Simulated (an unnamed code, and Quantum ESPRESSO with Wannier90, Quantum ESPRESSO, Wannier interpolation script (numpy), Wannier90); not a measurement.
# free-standing triangular Pd monolayer, spacing 3.069 A: Hall conductivities by two programs

The same cell of free-standing triangular Pd monolayer, spacing 3.069 A goes through two programs. Which numbers are robust?

Program: unnamed code, and Quantum ESPRESSO with Wannier90. Level of theory: PBEsol, plane waves, spinors with spin–orbit coupling; Wannier interpolation. Results are calculated unless marked as measured.

In doubt: a PseudoDojo file used here is known to give poor structures and forces (steps 5, 6, 7), which bears on pressures, cells, forces and phonons.

### Step 1. Starting point

The cell holds 1 atom: 1 Pd. Its edges and angles: a = 3.069 Å, b = 3.069 Å, c = 14.000 Å, α = 90.0°, β = 90.0°, γ = 120.0°. model lattice. Vacuum lies along c.

 

### Step 2. SCF on spinors, the unnamed code

Without spin–orbit coupling the anomalous Hall conductivity of a collinear magnet vanishes, so the run uses two-component states. It also sets the energy scale for the windows of the Wannier step. With the coupling on, the direction of the moments lowers the symmetry and decides which components may be finite. A path through the zone is solved too, as a test for the model.

Starting order: parallel moments, majority spin along (0.00, 0.00, 1.00).

The input, input.yaml:

```yaml
crystal:
  lattice:
    - [3.069, 0.0, 0.0]
    - [-1.5345, 2.657832, 0.0]
    - [0.0, 0.0, 14.0]
  atoms:
    - { symbol: Pd, position: [0.0, 0.0, 0.5], spin: 0.6, spin_axis: [0.0, 0.0, 1.0] }
kpoints:
  mp_grid: { grid: [8, 8, 1] }
  band_path:
    path:
      - [0.0, 0.0, 0.0]
      - [0.4999999975, 3.4e-09, 0.0]
      - [0.3333333317, 0.3333333384, 0.0]
      - [0.0, 0.0, 0.0]
    npoints: 15
scf:
  occupations: { method: fermi_dirac, width: 0.05 }
  n_extra_bands: 10
  max_iter: 120
  lower_state_search: "off"
hamiltonian:
  xc: pbesol
  pseudopotentials: { kind: nc_fr }
magnetization:
  noncollinear: true
  spin_orbit: true
basis:
  ecutwfc: 890.0
output:
  write_bands: true
  eigenvalues: true
checkpoint:
  write: ck
```

On the command line:

```bash
> dft run input.yaml --threads 4 --pin off --max-ram 10240MiB --backend cpu --events-out ev --progress --plain --runs-dir out
```

Numbers of over 12 decimals in the logs are rounded to 6 here.

Output:

```text
Warning: basis.ecutwfc = 890 eV is below the records' recommended 1115.666836 eV, and the density's cutoff is lower with it unless basis.ecutrho_ratio is high enough to keep the records' density cutoff: compare with a run at a higher cutoff
scf.n_extra_bands = 10 over 18 filled bands (N_el = 18.0): the run solves 28 bands
Engine: dft, x86_64-unknown-linux-gnu
Pseudopotentials: kind: nc_fr
[...]
k-point 0: bands = [... 14 lower, -3.4461, -3.3205, -2.8825, -2.7613, -2.6448, -2.4707, 0.1519, 0.1916, ... 6 higher]
  k-point 1: bands = [... 14 lower, -3.3580, -3.3323, -3.0083, -2.8647, -2.8365, -2.5712, 0.6938, 0.7470, ... 6 higher]
  k-point 2: bands = [... 14 lower, -3.2984, -3.1378, -2.9265, -2.8723, -2.6601, -2.6363, 1.9956, 2.0556, ... 6 higher]
  k-point 9: bands = [... 14 lower, -3.3406, -3.2974, -2.9746, -2.7926, 2.8326, 2.9050, 3.3224, 3.4369, ... 6 higher]
[key lines of the parts left out:]
SCF converged after 18 iterations
Magnetization: |M| = 0.3702 μB,  M = (-0.0000, +0.0000, +0.3702) μB
Free energy (F): -3667.219060 eV
Fermi energy:    -2.637455 eV
```

Elapsed: 17 s, on 4 threads of Intel Xeon Platinum 8375C at 2.90GHz (Ice Lake), shared host; peak memory 1 GiB.

Read from the output:

```
Fermi energy  : -2.637 eV
magnetization : 0.3702 μB
```

The run ends ferromagnetic, in the typed pattern.

The cutoff lies under the one recommended for these potentials, to save time; total energies need not be converged at it.

### Step 3. The Wannier set

Hall sums need up to millions of k-points, far too many to solve directly. Wannier functions carry the Hamiltonian from a coarse mesh to any point. States in the frozen window are kept exactly on the mesh, and the wide outer window gives the s and p orbitals states to project on.

Trial orbitals: Pd 5s, Pd 5p and Pd 4d (18 spinor functions). The windows are counted from the Fermi energy of the run before: outer to 38.0 eV above it, frozen to 3.0 eV.

input.yaml, the sections that differ from step 2:

```yaml
kpoints:
  mp_grid: { grid: [8, 8, 1] }
checkpoint:
  read: ck
  post_process_only: true
output:
  wannier:
    kmesh: [5, 5, 1]
    projections:
      - { species: Pd, l: s, shell: 5 }
      - { species: Pd, l: p, shell: 5 }
      - { species: Pd, l: d, shell: 4 }
    seedname: w
    disentanglement: { window: [-5.85, 35.36], frozen_window: [-5.85, 0.36] }
# crystal, scf, hamiltonian, magnetization, basis: as in step 2
```

Output:

```text
[...]
Pd: the file doesn't list 5s, so it is added from the neutral free atom
Pd: the file doesn't list 5p, so it is added from the neutral free atom
[...]
Crystal: 1 atoms, lattice volume = 114.196 Å³
Basis set: ecut = 890 eV, 6939 PW (Γ)
Bands: 28, of which v1, the nominal top of the filled ones, is band 18 counted from 1 (17 counted from 0)
Symmetry: 12 space group operations + 12 with time reversal
[...]
--- Band table (eV; the first three rows and the last of 10) ---
  k-point 0: bands = [... 14 lower, -3.4461, -3.3205, -2.8825, -2.7613, -2.6448, -2.4707, 0.1519, 0.1916, ... 6 higher]
  k-point 1: bands = [... 14 lower, -3.3580, -3.3323, -3.0083, -2.8647, -2.8365, -2.5712, 0.6938, 0.7470, ... 6 higher]
  k-point 2: bands = [... 14 lower, -3.2984, -3.1378, -2.9265, -2.8723, -2.6601, -2.6363, 1.9956, 2.0556, ... 6 higher]
  k-point 9: bands = [... 14 lower, -3.3406, -3.2974, -2.9746, -2.7926, 2.8326, 2.9050, 3.3224, 3.4369, ... 6 higher]
[key lines of the parts left out:]
Magnetization: |M| = 0.3702 μB,  M = (+0.0000, -0.0000, +0.3702) μB
Free energy (F): -3667.219060 eV
Fermi energy:    -2.637455 eV
```

The job ended after 58 s (4 threads; peak memory 2.9 GiB; 3.7 min of CPU time).

The run wrote the overlaps, projections and energies for the next step.

### Step 4. Sums over the zone

Now the model is summed over the zone. Several meshes show the convergence; the finer ones use the symmetry of the state to skip equivalent points.

A script picks the subspace from the projections, lowers the spread by a short descent, and takes spin and orbital operators from the orthonormalised projections. Pairs of states closer than 0.02 eV are damped in the spin and orbital sums (the key broadening serves the optics alone). Meshes are rounded to multiples of the Wannier mesh, and the results are averaged over the point group, which imposes its zeros and equalities. The tops of the windows are set anew from the energies on the Wannier mesh. The key l_leaves_out drops the listed p shells from the orbital operator. The cell holds 14.0 Å along the normal, vacuum included. Logs give S/cm of that cell; tables and results give the sheet's conductance, and components with a current or field along the normal have no meaning. The axis is that of the majority spin, which the programs print as a positive magnetization.

The input, berry.in:

```
seed = w
model = projections
fermi_energy = -2.63746
temperature = 100
threads = 4
electrons = 10
moments = -0.000 -0.000 0.318
meshes = 60 60 1  130 130 1  195 195 1
reduce_mesh = true
outer_window = -5.85 35.35
frozen_window = -5.85 0.36
subspace_iterations = 15
spread_steps = 150
start = atomic
l_leaves_out = 2  # p shells of the metals
broadening = 0.05
plane = -0.5 -0.5 -0.0  1 0 0  0 1 0
plane_points = 61
node_window = 0.2
node_mesh = 14
tight_binding_limit = true
bands_file = bands.tsv
path = 0 0 0  0.5 3.4e-09 0  0.33333333 0.33333334 0  0 0 0
check_window = 1.5
```

On the command line:

```bash
> python berry.py berry.in
```

Output:

```text
Wannier interpolation of Berry-phase quantities

 bands 147, functions 18, k-points 25 (5 5 1), neighbours 8
 states in the outer window: 106 to 138; frozen: 10 to 14
 subspace: Omega_I = 14.3562 A^2 after 15 iterations; least singular value of the projections 7.18e-02; spread descent 150 steps; share on the trial orbitals 0.9195
 total spread 19.1617 A^2
   n      centre (A)                     spread (A^2)
   1   -0.1434   -0.1605    6.1397     1.2548
   2   -0.1784   -0.1330    7.8620     1.2602
   3   -0.1430   -0.1597    7.8611     1.2551
   4   -0.1778   -0.1329    6.1375     1.2604
   5    0.7059   -0.0781    6.9986     1.2623
   6    0.7032   -0.1167    7.0017     1.2474
[...]
sums are averaged over 24 operations of the point group (12 with time reversal)
 Fermi level of the model for 10 electrons at 100 K: -2.6333 eV (+4 meV from the typed one)

 bands on the path within 1.5 eV of the Fermi level: miss against the run's own, r.m.s. 9.1 meV, largest 70 meV (773 levels)
 model ready after 4 s

 anomalous Hall conductivity at the Fermi level (S/cm)
   mesh            T = 0: yz          zx          xy    |  T: yz          zx          xy       seconds   points summed
   60   60    1          0.0         0.0       493.8  |         0.0         0.0       503.4       0.5      3600
  130  130    1          0.0         0.0       514.7  |         0.0         0.0       503.5       0.3      1750
  195  195    1          0.0         0.0       506.5  |         0.0         0.0       503.4       0.6      3675
 mesh 60 60 1: spin Hall z:xy x:yz y:zx      32.9      -0.8      -4.0; orbital     -39.1    -239.7    -529.7; Nernst   0.000   0.000   1.133
 mesh 130 130 1: spin Hall z:xy x:yz y:zx      32.4      -1.0      -4.6; orbital     -36.2    -239.6    -528.4; Nernst   0.000   0.000   1.146
 mesh 195 195 1: spin Hall z:xy x:yz y:zx      32.0      -0.9      -4.6; orbital     -36.0    -239.6    -528.3; Nernst   0.000   0.000   1.142
 without the off-diagonal position elements, mesh 130 130 1, at T:         0.0         0.0       527.6
 largest part removed by the averaging on the shifted mesh 60 60 1 (noise of model and mesh): ahc 0, shc 11, ohc 6

 at the Fermi level, T = 100 K: states below 10.001, density of states 5.056 /eV a cell
 anomalous Nernst conductivity yz zx xy (A/(m K)):     0.000     0.000     1.142
 plasma energies xx yy zz (eV):    2.182    2.182    0.000
 spin moment of the model (muB):    0.000    0.000    0.321
 orbital moment about the atoms (muB):   0.0000   0.0000   0.1279
 spin Hall conductivity ((hbar/e) S/cm); rows current, columns field
   x         0.0        0.0        0.0
             0.0        0.0       -0.9
             0.0        4.6        0.0
   y         0.0        0.0        0.9
             0.0        0.0        0.0
            -4.6        0.0        0.0
   z         0.0       32.0        0.0
           -32.0        0.0        0.0
             0.0        0.0        0.0
 orbital (atom-centred) Hall conductivity ((hbar/e) S/cm); rows current, columns field
   x         0.0        0.0        0.0
             0.0        0.0     -239.6
             0.0      528.3        0.0
   y         0.0        0.0      239.6
             0.0        0.0        0.0
          -528.3        0.0        0.0
   z         0.0      -36.0        0.0
            36.0        0.0        0.0
             0.0        0.0        0.0
[...]
curvature map on 61 x 61 points: largest |Omega| x y z (A^2)        0.1        0.2       58.3

 touching points of neighbouring bands within 0.2 eV: 23 found (1 s; the search isn't exhaustive)
    k (fractional)              lower band  E-EF (eV)  Chern number
   0.3165  -0.3112   0.0000        9      -0.074 line or unresolved
   0.4204   0.4518   0.0000        8      -0.168 line or unresolved
  -0.2452   0.3648   0.0000        9      -0.172 line or unresolved
  -0.3537   0.2808   0.0000        9      -0.119 line or unresolved
  -0.2707   0.0396   0.0000       11      -0.004 line or unresolved
  -0.3603   0.1179   0.0000        9      -0.170 line or unresolved
   0.0074   0.4143   0.0000        7      -0.197 line or unresolved
   0.0381  -0.2699   0.0000       11      -0.005 line or unresolved
   0.0591  -0.2713   0.0000       11      -0.008 line or unresolved
   0.0984  -0.3608   0.0000        9      -0.151 line or unresolved
  -0.0524  -0.2192   0.0000       11      -0.005 line or unresolved
  -0.2453  -0.0229   0.0000       11      -0.002 line or unresolved
  -0.2982  -0.0352   0.0000        9      -0.085 line or unresolved
   0.1541   0.2064   0.0000        9      -0.198 line or unresolved
   0.1061  -0.0079   0.0000       10      -0.196 line or unresolved
   0.1511   0.2096   0.0000        9      -0.196 line or unresolved
  -0.0180  -0.3076   0.0000        9      -0.076 line or unresolved
  -0.0175   0.1123   0.0000       10      -0.197 line or unresolved
  -0.2745  -0.0840   0.0000        9      -0.133 line or unresolved
   0.0057   0.2554   0.0000       11      -0.003 line or unresolved
   0.2706  -0.0439   0.0000       11      -0.005 line or unresolved
   0.2045   0.0676   0.0000       11      -0.008 line or unresolved
  -0.3619   0.2187   0.0000        9      -0.192 line or unresolved

 done after 7 s
```

Wall time 7.3 s (4 threads); peak memory 0.36 GiB; 12 s of CPU time.

The model follows the run's bands within 1.5 eV of the Fermi energy to 9.1 meV r.m.s. and 70 meV at worst, inside the 50 and 400 meV that were set as limits.

On the meshes from coarse to fine the Hall conductance at 100 K reads 1.819, 1.820 and 1.819 e²/h. The last step changes it by under 1 %, so at the Fermi energy the sum has settled for this model.

On the meshes from coarse to fine the spin Hall component z:xy at 100 K reads 0.119, 0.117 and 0.116 (hbar/e) e²/h. The last step changes it by about 1 %, so at the Fermi energy the sum has settled for this model.

T = 100 K, mesh [195, 195, 1]. Anomalous Hall conductivity, xy against shift of the Fermi energy, zero at the neutral filling:

```csv
shift of the Fermi energy (eV),"anomalous Hall conductivity, xy (e²/h)"
-1.50,-1.50
-1.40,-0.169
-1.30,-0.377
-1.20,0.564
-1.10,-0.503
-1.00,-0.859
-0.90,-0.681
-0.80,0.472
-0.65,-0.818
-0.55,0.218
-0.45,0.031
-0.35,0.733
-0.25,0.024
-0.15,2.72
-0.05,2.32
0.00,1.82
0.05,1.07
0.15,0.166
0.25,0.077
0.35,0.064
0.45,0.057
0.55,0.05
0.65,0.044
0.80,0.036
0.90,0.032
1.00,0.029
1.10,0.025
1.20,0.022
1.30,0.02
1.40,0.018
1.50,0.017
```

T = 100 K, mesh [195, 195, 1]. The spin Hall conductivity, z:xy by shift of the Fermi energy, zero at the neutral filling:

```csv
shift of the Fermi energy (eV),"spin Hall conductivity, z:xy ((hbar/e) e²/h)"
-1.50,-1.10
-1.40,-0.233
-1.35,-0.365
-1.25,-0.53
-1.20,-0.428
-1.10,0.216
-1.00,-0.677
-0.95,-0.582
-0.85,-0.375
-0.75,-0.057
-0.70,-0.148
-0.60,-0.364
-0.55,-0.55
-0.45,-0.099
-0.35,1.18
-0.30,1.47
-0.20,1.39
-0.10,0.559
-0.05,0.178
0.00,0.116
0.05,0.132
0.10,0.069
0.20,0.043
0.30,0.09
0.35,0.103
0.45,0.116
0.55,0.119
0.60,0.118
0.70,0.115
0.75,0.112
0.85,0.107
0.95,0.102
1.00,0.099
1.10,0.093
1.20,0.088
1.25,0.085
1.35,0.08
1.40,0.078
1.50,0.074
```

### Step 5. The state with spin–orbit coupling, Quantum ESPRESSO

The second program starts from the same cell and the same pattern of moments (typed as fractions of the valence charge, somewhat larger).

Starting order: parallel moments, majority spin along (0.00, 0.00, 1.00).

The input, scf.in:

```
&control
  calculation = 'scf', prefix = 'w', outdir = './tmp', pseudo_dir = './pseudo'
/
&system
  ibrav = 0, nat = 1, ntyp = 1
  ecutwfc = 70
  occupations = 'smearing', smearing = 'fd', degauss = 0.003675
  nbnd = 29
  noncolin = .true., lspinorb = .true.
  starting_magnetization(1) = 0.050, angle1(1) = 0.0000, angle2(1) = 0.0000
/
&electrons
  conv_thr = 1e-09, mixing_beta = 0.4, mixing_mode = 'plain', electron_maxstep = 100
/
CELL_PARAMETERS angstrom
 3.06900000 0.00000000 0.00000000
 -1.53450000 2.65783200 0.00000000
 0.00000000 0.00000000 14.00000000
ATOMIC_SPECIES
 Pd 1.0 Pd.upf
ATOMIC_POSITIONS crystal
 Pd 0.00000000 0.00000000 0.50000000
K_POINTS automatic
 8 8 1 0 0 0
```

On the command line:

```bash
> OMP_NUM_THREADS=1 mpirun -n 4 pw.x -nk 4 -in scf.in > scf.out
```

Output:

```text
[excerpt: banner, timings and solver notes left out]
Program PWSCF v.7.5 starts
     bravais-lattice index     =            0
     lattice parameter (alat)  =       5.7996  a.u.
     unit-cell volume          =     770.6356 (a.u.)^3
     number of atoms/cell      =            1
     number of atomic types    =            1
     number of electrons       =        18.00
     number of Kohn-Sham states=           29
[...]
Called by *egterg:
     Called by h_psi:
     General routines
     Parallel routines
=------------------------------------------------------------------------------=
   JOB DONE.
=------------------------------------------------------------------------------=
=------------------------------------------------------------------------------=
   JOB DONE.
=------------------------------------------------------------------------------=
[key lines of the parts left out:]
total magnetization       =     0.00     0.00     0.37 Bohr mag/cell
!    total energy              =    -269.53927461 Ry
the Fermi energy is    -2.6360 ev
convergence has been achieved in  14 iterations
```

Numbers from this step:

| Property | Result |
| --- | --- |
| Fermi energy | -2.636 eV |
| magnetization | 0, 0, 0.37 μB |
| absolute magnetization | 0.38 μB |

The run ends ferromagnetic, in the typed pattern.

### Step 6. States on the Wannier mesh

This interface needs every point of a uniform mesh, without symmetry, and many empty states for the outer window.

The input, nscf.in:

```
&control
  calculation = 'nscf', prefix = 'w', outdir = './tmp', pseudo_dir = './pseudo', verbosity = 'low'
/
&system
  ibrav = 0, nat = 1, ntyp = 1
  ecutwfc = 70
  occupations = 'smearing', smearing = 'fd', degauss = 0.003675
  nbnd = 89
  noncolin = .true., lspinorb = .true.
  starting_magnetization(1) = 0.050, angle1(1) = 0.0000, angle2(1) = 0.0000
  nosym = .true., noinv = .true.
/
&electrons
  conv_thr = 1e-09, mixing_beta = 0.4, mixing_mode = 'plain', electron_maxstep = 100, diago_full_acc = .true.
/
CELL_PARAMETERS angstrom
 3.06900000 0.00000000 0.00000000
 -1.53450000 2.65783200 0.00000000
 0.00000000 0.00000000 14.00000000
ATOMIC_SPECIES
 Pd 1.0 Pd.upf
ATOMIC_POSITIONS crystal
 Pd 0.00000000 0.00000000 0.50000000
K_POINTS crystal
25
 0.0000000000 0.0000000000 0.0000000000 0.04000000
 0.0000000000 0.2000000000 0.0000000000 0.04000000
 0.0000000000 0.4000000000 0.0000000000 0.04000000
 ... (the rest of the uniform mesh)
```

On the command line:

```bash
> OMP_NUM_THREADS=1 mpirun -n 4 pw.x -nk 4 -in nscf.in > nscf.out
```

Output:

```text
[excerpt: banner, timings and solver notes left out]
[banner, memory and clock lines left out]
     bravais-lattice index     =            0
     lattice parameter (alat)  =       5.7996  a.u.
     unit-cell volume          =     770.6356 (a.u.)^3
     number of atoms/cell      =            1
     number of atomic types    =            1
     number of electrons       =        18.00
     number of Kohn-Sham states=           89
     kinetic-energy cutoff     =      70.0000  Ry
     charge density cutoff     =     280.0000  Ry
[...]
18.7917  18.7986  18.8292  18.8371  19.0102  19.0288  19.1768  19.1971
    20.3566  20.4223  21.8924  21.9171  22.3538  22.3905  22.5902  22.6216
    23.4551  23.4747  23.7226  23.7626  23.8818  23.8894  24.6035  24.6247
    24.8282  24.8558  25.3106  25.3464  26.6034  26.6105  26.8699  26.8764
    27.7372
     the Fermi energy is    -2.6082 ev
     (compare with:    -2.6360 eV, computed in scf)
     XML data file, pseudopotentials, collected wavefunctions
```

### Step 7. Overlaps, projections and spin matrices

Overlaps between neighbouring points give spreads and the position operator; the spin matrices serve the spin current.

The input, pw2wan.in:

```
&inputpp
  outdir = './tmp', prefix = 'w', seedname = 'w'
  write_mmn = .true., write_amn = .true., write_spn = .true., spn_formatted = .true.
/
```

On the command line:

```bash
> OMP_NUM_THREADS=1 mpirun -n 4 pw2wannier90.x -in pw2wan.in > pw2wannier90.out
```

Output:

```text
[excerpt: banner, timings and solver notes left out]
[banner, memory and clock lines left out]
     Reading nscf_save data
     ./tmp/w.save/
     IMPORTANT: XC functional enforced from input :
     Exchange-correlation= PBESOL
                           (   1   4  10   8   0   0   0)
     Any further DFT definition will be discarded
     Please, verify this is what you really want
     Reading collected, re-writing distributed wavefunctions
      Spin CASE ( non-collinear )
  Wannier mode is: standalone
  -----------------
  *** Reading nnkp
  -----------------
[...]
0.000000    0.000000    2.280873  1  1  1    1.000000
[... cut ...]
  *** Compute  A projections
  Number of local k points =       25
  AMN calculated
  ---------------
  *** Compute  M
  ---------------
  Number of local k points =       25
  MMN calculated
  ------------------
  *** Compute  Spin
  ------------------
  Number of local k points =       25
  SPIN calculated
  *** Orbital terms are not computed
  *** SHC terms are not computed
  ----------------
  *** Write bands
  ----------------
  *** Plot info is not printed
  *** Parity info is not printed
  ------------
  *** Stop pp
  ------------
     Internal routines:
     Internal routines:
```

[end of part 1 of 2]

[Logs and program files are shortened in this print: banners, set-up blocks, solver, clock and traceback lines can be left out without a mark of their own.]

[Logs are printed without paths, hosts, clocks, repeated set-up lines and the standing remarks that a program may print on its own settings, such as how far it seeks lower states.]

[Hosts, paths, dates, database ids (printed as entryN), source tags and the programs' standing remarks are cut or masked in the printed files.]

[Where a cell is said to come from a database of computed structures, the database is the Materials Project.]

[Lattice constants of own cells that a recipe calls measured were typed without a cited source.]
